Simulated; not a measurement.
# BAs (honeycomb bilayer): band gap by G0W0 on PBE

Wanted: the gap of BAs (honeycomb bilayer) with a many-body correction, and the time that it takes.

Program: an electronic-structure code. Level of theory: PBE, then G0W0 on it, plane waves, PAW. Results are calculated unless marked as measured.

### Step 1. The structure

The cell holds 4 atoms: 2 B and 2 As. Its edges and angles: a = 3.371 Å, b = 3.371 Å, c = 30.500 Å, α = 90.0°, β = 90.0°, γ = 120.0°. Regions: layer 1 (BAs-hc), 2 atoms (1 B and 1 As); layer 2 (BAs-hc), 2 atoms (1 B and 1 As). Vacuum lies along c.

The structure was relaxed with PBE-D3(BJ). The runs that relaxed it are not among those shown. The Coulomb interaction is cut off across the vacuum.

### Step 2. The PBE band structure

Levels along a band path and on the mesh show where this functional puts the band edges.

This step: DFT, PBE, plane waves, PAW; PAW set soft_1.

Contents of input.yaml:

```yaml
crystal:
  lattice:
    - [3.371343881, 0.0, 0.0]
    - [-1.6856719405, 2.9196694459, 0.0]
    - [0.0, 0.0, 30.5]
  atoms:
    - { symbol: B, position: [0.3333333333, 0.6666666667, 0.4413039236] }
    - { symbol: As, position: [0.6666666667, 0.3333333333, 0.4398083649] }
    - { symbol: B, position: [0.0, 0.0, 0.5601916351] }
    - { symbol: As, position: [0.3333333333, 0.6666666667, 0.5584860113] }
  periodic: [true, true, false]
kpoints:
  mp_grid: { grid: [6, 6, 1] }
  band_path:
    path:
      - [0, 0, 0]
      - [0.5, 0, 0]
      - [0.3333333333333, 0.3333333333333, 0]
      - [0, 0, 0]
    npoints: 10
hamiltonian:
  xc: pbe
  pseudopotentials: { kind: paw, paw: { folder: soft_1 } }
scf:
  occupations: { method: fermi_dirac, width: 0.02 }
  n_extra_bands: 5
output:
  eigenvalues: true
  write_density: true
  write_potential: true
  elf: true
  volumetric_format: npy
```

Run with:

```console
dft run input.yaml --threads 4 --pin off --max-ram 17510MiB --backend cpu --events-out ev --progress --plain --runs-dir out
```

Numbers of over 12 decimals in the logs are rounded to 6 here.

What it wrote:

```text
scf.n_extra_bands = 5 over 18 filled bands (N_el = 36.0): the run solves 23 bands
Engine: dft, aarch64-unknown-linux-gnu
Pseudopotentials: kind: paw
Pseudopotential: B, paw, valence charge 3, recommended cutoff 420 eV (normal), soft_1/B.paw
Pseudopotential: As, paw, valence charge 15, recommended cutoff 420 eV (normal), soft_1/As.paw
Functional definition: PBE
  parameter kappa = 0.804
  parameter beta = 0.066725
  exchange = pbe_x(kappa = kappa, mu = beta*pi^2/3)
  correlation = pbe_c(beta = beta)
Crystal: 4 atoms, lattice volume = 300.218 Å³
Basis set: ecut = 420 eV, 5897 PW (Γ)
Bands: 23, of which v1, the nominal top of the filled ones, is band 18 counted from 1 (17 counted from 0)
Symmetry: 6 space group operations
Space group: P3m1 (ITA 156), of the structure as read, at distance tolerance 6.7e-5 Å
k-points: 7 of 36 (time reversal used)
Non-local potential: B, projectors of the file, l = 0: 2, l = 1: 2, l = 2: 1
Non-local potential: As, projectors of the file, l = 0: 2, l = 1: 2, l = 2: 3, l = 3: 1
PAW form: soft (Blöchl's): semilocal exchange-correlation on the pseudo side does not see the compensation charge
PAW one-centre angular grid: B, 110 points (default); XC on 64 Gauss nodes
PAW one-centre angular grid: As, 590 points (default); XC on 64 Gauss nodes
Initial density: superposition of atomic densities (neutral atoms: chi_scale 0, normalization atom)
Initial wavefunctions: pseudopotential atomic-orbital guess
Functional: x = pbe(κ = 0.804, μ = 0.219515), c = pbe(β = 0.066725)
SCF iter   1: F=—  HF=-10023.929021 eV  |F-HF|=—  |Δ(HF+E_count)|=         —  Δρ=3.38e-2  dr2=4.88e0  ethr=3.10e-3  ⟨swp⟩=11.3  Hψ=1085  notcnv=0
preconditioner: auto → LDOS  [insulator: Δε(μ)=0.162 eV  Ē_g=10.416 eV  σ=0.020 eV  W_gap=0.97  n_scr=18 (ndim 8)  ℏωp=8.6 eV  f_vac=0.730  D(μ)=0.19/eV (n_scr^D=2)  ε∞_Penn≈1.7  β→1.0]
SCF iter   2: F=—  HF=-10024.687562 eV  |F-HF|=—  |Δ(HF+E_count)|=   7.59e-1  Δρ=3.56e-2  dr2=6.16e0  ethr=3.10e-3  ⟨swp⟩=5.3  Hψ=455  notcnv=0  defer=6
preconditioner: auto → Resta (q_TF=auto, 1.916 Å⁻¹)  ε∞=1.7  [insulator: Δε(μ)=1.112 eV  Ē_g=9.957 eV  σ=0.020 eV  W_gap=1.00  n_scr=18 (ndim 8)  ℏωp=8.6 eV  f_vac=0.744  D(μ)=0.00/eV (n_scr^D=0)  ε∞_Penn≈1.7  vacuum switching on, ρ_ref=7.2e-3 e/Å³  β→0.5]
SCF iter   3: F=—  HF=-10022.687011 eV  |F-HF|=—  |Δ(HF+E_count)|=    2.00e0  Δρ=6.95e-3  dr2=2.49e-1  ethr=3.10e-3  ⟨swp⟩=4.4  Hψ=385  notcnv=0  defer=6
SCF iter   4: F=—  HF=-10022.660627 eV  |F-HF|=—  |Δ(HF+E_count)|=   2.64e-2  Δρ=3.19e-3  dr2=1.23e-1  ethr=6.92e-4  ⟨swp⟩=3.7  Hψ=343  notcnv=0  defer=7
SCF iter   5: F=—  HF=-10022.646680 eV  |F-HF|=—  |Δ(HF+E_count)|=   1.39e-2  Δρ=1.24e-3  dr2=1.05e-2  ethr=3.41e-4  ⟨swp⟩=3.9  Hψ=316  notcnv=0  defer=6
SCF iter   6: F=—  HF=-10022.645156 eV  |F-HF|=—  |Δ(HF+E_count)|=   1.52e-3  Δρ=5.14e-4  dr2=2.22e-3  ethr=2.93e-5  ⟨swp⟩=3.1  Hψ=298  notcnv=0  defer=6
SCF iter   7: F=—  HF=-10022.644776 eV  |F-HF|=—  |Δ(HF+E_count)|=   3.80e-4  Δρ=1.66e-4  dr2=2.12e-4  ethr=6.16e-6  ⟨swp⟩=2.6  Hψ=238  notcnv=0  defer=6
SCF iter   8: F=—  HF=-10022.644763 eV  |F-HF|=—  |Δ(HF+E_count)|=   1.31e-5  Δρ=4.46e-5  dr2=1.63e-5  ethr=5.90e-7  ⟨swp⟩=3.3  Hψ=283  notcnv=0  defer=6
SCF iter   9: F=—  HF=-10022.644762 eV  |F-HF|=—  |Δ(HF+E_count)|=   6.68e-7  Δρ=1.36e-5  dr2=1.94e-6  ethr=4.52e-8  ⟨swp⟩=3.9  Hψ=338  notcnv=0  defer=6
SCF iter  10: F=—  HF=-10022.644762 eV  |F-HF|=—  |Δ(HF+E_count)|=   7.19e-8  Δρ=5.72e-6  dr2=1.53e-7  ethr=5.39e-9  ⟨swp⟩=2.6  Hψ=209  notcnv=0  defer=6
SCF iter  11: F=-10022.644762 eV  HF=-10022.644762 eV  |F-HF|=2.27e-9  |Δ(HF+E_count)|=   9.35e-9  Δρ=1.17e-6  dr2=5.72e-9  ethr=2.78e-10  ⟨swp⟩=14.3  Hψ=777  notcnv=0
SCF 1 converged in 11 iterations: F = -10022.644762 eV  dr2 = 5.72e-9
  greatest PAW one-centre occupation: 0.999 electrons in one spin orbital (limit 2), on the As atom at site 3 (counted from 0), in its partial waves of l = 2
NSCF: frozen V_eff on 31 k-points
WARN: The output density's exchange-correlation potential varies sharply where the density is thin. Do not read a vacuum level from v_tot or v_xc, or from such a field of the output density. On a cell that repeats whose density bears no net charge and no dipole along the vacuum's axis use v_es (v_loc + v_h of the components); under efield.dipole_correction with no amplitude use v_es + v_field, which holds any externa [...]
SCF converged after 11 iterations
Free energy (F): -10022.644762 eV
Harris-Foulkes:  -10022.644762 eV  (|F-HF|=2.27e-9)
Internal energy: -10022.644762 eV  (E = F + TS)
E sigma→0 (E₀):  -10022.644762 eV
Entropy (-TS):   -0.000000 eV (-0.000 meV/atom)
Fermi energy:    -4.616904 eV
--- Per-component energies (eV) ---
  E_band       = -985.083733
  E_kinetic    = 289.471786
  E_local      = -69912.492503  (includes V_loc(G=0)·N_el)
  E_nonlocal   = -768.150642
  E_hartree    = 34929.460951
  E_xc         = -203.856154
  E_vxc        = -221.260566  (∫ρ·V_xc dr)
  E_paw        = -4184.404869  (= ΣΔE_a)
  E_vpaw       = -231.571649  (= ΣTr[D̂ρ^β])
  E_aug_tail   = 0.000002  (compensation charges beyond the density's cutoff)
  E_ewald      = 29827.326667
  E_smearing   = -0.000000  (= −TS)
  E_closure    = 0.000000  (closes the sum)
  Σ components = -10022.644762   (vs F -10022.644762, Δ=0.00e0)
--- Band table (eV; the first three rows and the last of 7) ---
  k-point 0: bands = [... 14 lower, -6.5882, -6.5882, -6.3188, -6.3188, -1.2925 (-1.2926°), -1.1478 (-1.1480°), -0.9049 (-0.9050°), -0.5522, ... 1 higher]
  k-point 1: bands = [... 14 lower, -8.3274, -7.7345, -7.2988, -7.0187, -1.4128 (-1.4128°), -1.0708 (-1.0707°), -0.7283 (-0.7285°), -0.1144, ... 1 higher]
  k-point 2: bands = [... 14 lower, -8.2924, -8.0052, -7.8730, -6.5679, -2.3483, -2.1023, -1.7948, -1.1888, ... 1 higher]
  k-point 6: bands = [... 14 lower, -11.1016, -10.8319, -5.4007, -4.8771, -4.3567, -3.7359, 1.1884, 1.6420, ... 1 higher]
  ° read free of the cell's end (the report's vacuum.weakly_bound_levels)
```

Run time: 4.5 s. Hardware: 4 threads of Arm Neoverse V1, shared host; peak memory 0.56 GiB; 17 s of CPU time.

Numbers from this step:

```yaml
filled_bands: 18
gap: 0.5204 eV
valence_top_at: K
conduction_bottom_at: K
least_direct_gap: 0.5204 eV
cell_height: 30.50 Å
thickness_between_outer_atoms: 3.672 Å
ionisation_potential_top_face: 4.753 eV
electron_affinity_top_face: 4.232 eV
```

Over mesh and path the gap is 0.520 eV, direct, at k = (0.333, 0.333, 0.000). The program's warnings for this run: xc potential rough in thin density.

Electronic bands along the path, in eV, zero at the top of the highest nominally filled band:

| point | band 15 | band 16 | band 17 | band 18 | band 19 | band 20 | band 21 | band 22 |
| --- | --- | --- | --- | --- | --- | --- | --- | --- |
| Γ | -1.71 | -1.71 | -1.44 | -1.44 | 3.58 | 3.73 | 3.97 | 4.32 |
| halfway | -3.73 | -2.97 | -2.68 | -2.35 | 2.98 | 3.35 | 4.24 | 4.77 |
| M | -3.80 | -3.52 | -1.57 | -0.88 | 1.31 | 1.62 | 2.31 | 2.69 |
| halfway | -5.11 | -4.82 | -1.24 | -0.56 | 1.22 | 1.45 | 4.24 | 4.62 |
| K | -6.22 | -5.95 | -0.52 | 0.00 | 0.52 | 1.14 | 6.07 | 6.52 |
| halfway | -3.86 | -3.59 | -3.40 | -2.05 | 3.69 | 4.32 | 4.58 | 4.77 |
| Γ | -1.71 | -1.71 | -1.44 | -1.44 | 3.58 | 3.73 | 3.97 | 4.32 |

Valence density in the ca plane at fractional y = 0.667, with atoms of B and As within 0.2 Å of it. It is the smooth field of the valence electrons, not physical close to the nuclei.

Ten steps, logarithmic in the rise over the least value, from '0' (0 e/Å³) to '9' (32 e/Å³), each cell a mean:
```
00000000000000000000111110000001110000000000
00000000000000000000111110000001110000000000
00000000000000000000111110000011111000000000
00000000000000000000112210000012221000000000
00000000000000000000122210000125752100000000
00000000000000000000122210000138973100000000
00000000000000000000122210000137962100000000
00000000000000000000122210000123431100000000
00000000000000000000112110000011211000000000
```
Columns run along c (16.0 Å, from fractional 0.18 to 0.70 of the cell), rows up along a (3.4 Å). Atoms in or near the plane, at fractional coordinates: B at (0.44, 0.33), As at (0.56, 0.33).

ELF in the ca plane at fractional y = 0.667, with atoms of B and As within 0.2 Å of it. It is the smooth field of the valence electrons, not physical close to the nuclei.

Ten even steps from '0' (0.00) to '9' (0.77), each cell a mean:
```
00000000000000000246777765101357776421000000
00000000000000001246666665200246665320000000
00000000000000000246788875201478887531000000
00000000000000000136899985203788888753100000
00000000000000000136775675215875357875200000
00000000000000000135520255216862027886310000
00000000000000000135642365215873137885310000
00000000000000000136899985214887678864200000
00000000000000000146899985202688988642000000
```
Columns run along c (16.0 Å, from fractional 0.18 to 0.70 of the cell), rows up along a (3.4 Å). Atoms in or near the plane, at fractional coordinates: B at (0.44, 0.33), As at (0.56, 0.33).

### Step 3. The quasiparticle correction

G0W0 replaces the xc potential by a self-energy built once from the orbitals of the start. Levels are corrected in the window of bands that the input names, at points of the mesh.

This step: G0W0 on PBE, plane waves, PAW; PAW set soft_1.

input.yaml, the sections that differ from step 2:

```yaml
kpoints:
  mp_grid: { grid: [6, 6, 1] }
scf:
  occupations: { method: fixed }
  convergence: { dr2_threshold: 1.0e-10 }
gw:
  n_empty_bands: 442
  ecut_chi: 75.0
  qp_bands: [v2, c2]
  qp_kpoints: band_edges
  screening: { model: contour_deformation }
# crystal, hamiltonian: as in step 2
# output: removed
```

What it wrote:

```text
[...]
Crystal: 4 atoms, lattice volume = 300.218 Å³
Basis set: ecut = 420 eV, 5897 PW (Γ)
Bands: 22, of which v1, the nominal top of the filled ones, is band 18 counted from 1 (17 counted from 0)
Symmetry: 6 space group operations
[...]
k-points: 7 of 36 (time reversal used)
[...]
SCF iter   1: F=—  HF=-10023.928711 eV  |F-HF|=—  |Δ(HF+E_count)|=         —  Δρ=3.37e-2  dr2=4.87e0  ethr=3.10e-3  ⟨swp⟩=6.3  Hψ=727  notcnv=0  defer=12
[...]
SCF iter  12: F=-10022.644762 eV  HF=-10022.644762 eV  |F-HF|=2.73e-11  |Δ(HF+E_count)|=  7.15e-10  Δρ=9.61e-8  dr2=3.74e-11  ethr=1.00e-12  ⟨swp⟩=12.3  Hψ=928  notcnv=0
SCF 1 converged in 12 iterations: F = -10022.644762 eV  dr2 = 3.74e-11
[...]
NSCF: frozen V_eff on 7 k-points
G₀W₀ screening: q 1/7
[... further progress lines ...]
SCF converged after 12 iterations
Free energy (F): -10022.644762 eV
[...]
Internal energy: -10022.644762 eV  (E = F + TS)
E sigma→0 (E₀):  -10022.644762 eV
Fermi energy:    -4.877061 eV
[...]
--- Band table (eV; the first three rows and the last of 7) ---
  k-point 0: bands = [... 14 lower, -6.5882, -6.5882, -6.3188, -6.3188, -1.2925 (-1.2926°), -1.1478 (-1.1480°), -0.9049, -0.5522]
  k-point 1: bands = [... 14 lower, -8.3274, -7.7345, -7.2988, -7.0187, -1.4128 (-1.4128°), -1.0708 (-1.0708°), -0.7283, -0.1144]
  k-point 2: bands = [... 14 lower, -8.2924, -8.0052, -7.8730, -6.5679, -2.3484, -2.1024, -1.7948, -1.1888]
  k-point 6: bands = [... 14 lower, -11.1016, -10.8319, -5.4008, -4.8771, -4.3568, -3.7359, 1.1883, 1.6420]
  ° read free of the cell's end (the report's vacuum.weakly_bound_levels)
--- G₀W₀: contour deformation, 7 samples at zero and on the imaginary axis and 2 off it, 36 q-points, 442 empty bands' worth ---
  eigenvalues of the whole cell's RPA ε∞ on this k-mesh (on a slab, of 1 + 4πα/V) = 1.1854, 7.3340, 7.3340; static W/v taken at q = 0 is 0.342883
  bands read: the sum over 460 bands ends inside a degenerate multiplet in 1 slot, whose members it reads at an even weight; the widest, k=0: bands 460 to 461 (counted from 1) at 1/2 each
  gw.qp_kpoints: band_edges: 5 of 7 stored k-points solved, in 1 pass; an edge of the gap read off the rows below is read off those points alone
    valence top: of the k-points left out ik 2 came nearest to being solved in a further pass, in band 18 (counted from 1, as in the quasiparticle table): it holds the edge there only if its correction is more favourable than any solved in that band by at least 1.683 eV; those differ by 0.038 eV
    conduction bottom: of the k-points left out ik 2 came nearest to being solved in a further pass, in band 19 (counted from 1, as in the quasiparticle table): it holds the edge there only if its correction is more favourable than any solved in that band by at least 1.986 eV; those differ by 0.294 eV
  `?` marks the rows in doubt; gw_qp.tsv's column doubts and the gw_qp event give each row's grounds
    ik  band        ε_KS         Σx   Σc(E_QP)       V_xc       Z   E_QP_lin       E_QP  E_QP is
     0    17     -6.3188   -17.6724     2.0032   -15.3616  0.6602    -6.6450    -6.6265  root
     0    18     -6.3188   -17.6724     2.0032   -15.3616  0.6602    -6.6450    -6.6265  root
     0    19     -1.2925    -7.5751    -4.1738   -12.1006  0.6606    -0.9144    -0.9409  root
     0    20     -1.1478    -5.4810    -3.5321    -9.2509  0.6902    -0.9015    -0.9100  root
     1    17     -7.2988   -17.5384     2.2295   -14.9909  0.6448    -7.6373    -7.6169  root
     1    18     -7.0187   -17.5539     2.2098   -15.0206  0.6497    -7.3630    -7.3423  root
     1    19     -1.4128    -8.8551    -4.6628   -13.9653  0.6463    -0.9021    -0.9653  root ?
     1    20     -1.0708    -8.8981    -4.6877   -14.0424  0.6424    -0.5495    -0.6142  root ?
     3    17     -6.4447   -13.5208     1.4436   -11.7688  0.6313    -6.7723    -6.7532  root
     3    18     -5.7607   -13.3878     1.0648   -12.0278  0.6453    -6.0715    -6.0560  root
     3    19     -3.5668    -7.7930    -3.4183   -11.3646  0.6572    -3.4105    -3.4137  root
     3    20     -3.2600    -7.8558    -3.5502   -11.5932  0.6510    -3.0663    -3.0728  root
     5    17     -6.7084   -13.3580     1.5565   -11.4889  0.6245    -7.0382    -7.0210  root
     5    18     -5.6183   -13.5296     0.9583   -12.2857  0.6478    -5.9177    -5.9038  root
     5    19     -3.3891    -7.8230    -3.5031   -11.5044  0.6492    -3.2067    -3.2108  root
     5    20     -2.6956    -8.0128    -3.8614   -12.0836  0.6350    -2.4803    -2.4862  root
     6    17     -5.4008   -12.8815     0.4389   -12.2048  0.6598    -5.6472    -5.6386  root
     6    18     -4.8771   -13.6869     0.6950   -12.6986  0.6593    -5.1853    -5.1703  root
     6    19     -4.3568    -7.8016    -3.1144   -11.0913  0.6506    -4.1774    -4.1815  root
     6    20     -3.7359    -8.6604    -3.1005   -11.9229  0.6548    -3.5706    -3.5740  root
```

It took 4.4 min on 4 threads; peak memory 4.1 GiB.

This step gave:

* bands summed: 460
* plane waves in the screening matrix: 469
* q-points in the mesh: 36
* G0W0 gap over the corrected points: 0.9888 eV
* k of the valence top: 0.3333, 0.3333, 0
* k of the conduction bottom: 0.3333, 0.3333, 0
* starting gap on the mesh: 0.5203 eV
* Z at the valence top: 0.6593
* Z at the conduction bottom: 0.6506
* least direct G0W0 gap over the corrected points: 0.9888 eV

Over 5 of 7 irreducible mesh points the G0W0 gap is 0.989 eV, direct, at k = (0.333, 0.333, 0.000). The PBE gap of this run on the mesh is 0.520 eV. The two states that bound the G0W0 gap lie that far apart at the start, so the correction of the gap is 0.989 − 0.520 = +0.469 eV. The program marks 2 of the 20 corrected levels as in doubt (Σc rises), neither edge state among them.

Labels follow the order of the start: v1 is the top filled band, c1 the lowest empty one; levels that stay degenerate share a row, the window can cut a multiplet, doubted levels are not marked in this list, bands outside the window were not corrected, and the list may be a part of the corrected levels. The levels before and after the correction (eV, zero at the valence-band top of each column):

|  | conduction bottom | valence top |
| --- | --- | --- |
| Kohn-Sham | 0.52 | 0.00 |
| G0W0 | 0.99 | 0.00 |

|  | level | occupation | energy (eV) |
| --- | --- | --- | --- |
| Kohn-Sham | (0.333 0.333 0) v2 | 2 | -0.524 |
| Kohn-Sham | (0.333 0.333 0) v1 | 2 | 0.000 |
| Kohn-Sham | (0.333 0.333 0) c1 | 0 | 0.520 |
| Kohn-Sham | (0.333 0.333 0) c2 | 0 | 1.141 |
| G0W0 | (0.333 0.333 0) v2 | 2 | -0.468 |
| G0W0 | (0.333 0.333 0) v1 | 2 | 0.000 |
| G0W0 | (0.333 0.333 0) c1 | 0 | 0.989 |
| G0W0 | (0.333 0.333 0) c2 | 0 | 1.596 |

The parts of the quasiparticle energy for the two states that bound the G0W0 gap, in eV on the run's own scale (QP = start + Σx + Σc − Vxc, with Σc at the quasiparticle energy):

| edge | k | band | start | Σx | Σc | Vxc | Z | QP |
| --- | --- | --- | --- | --- | --- | --- | --- | --- |
| valence top | (0.333, 0.333, 0.000) | 18 | −4.877 | −13.687 | 0.695 | −12.699 | 0.659 | −5.170 |
| conduction bottom | (0.333, 0.333, 0.000) | 19 | −4.357 | −7.802 | −3.114 | −11.091 | 0.651 | −4.181 |

(Continued in part 2 of 2.)

[Paths, hosts, dates, memory and timing lines, banners, echoed tables and standing remarks are left out of the program output.]

[Logs are printed without paths, hosts, clocks, repeated set-up lines and the standing remarks that a program may print on its own settings, such as how far it seeks lower states.]

[Runs of the session that timed out or met a known fault of the program may be left out.]

[Cells called generated may have been cut or substituted from an entry of the Crystallography Open Database or the Materials Project.]

[Hosts, paths, dates, database ids (printed as entryN), source tags and the programs' standing remarks are cut or masked in the printed files.]
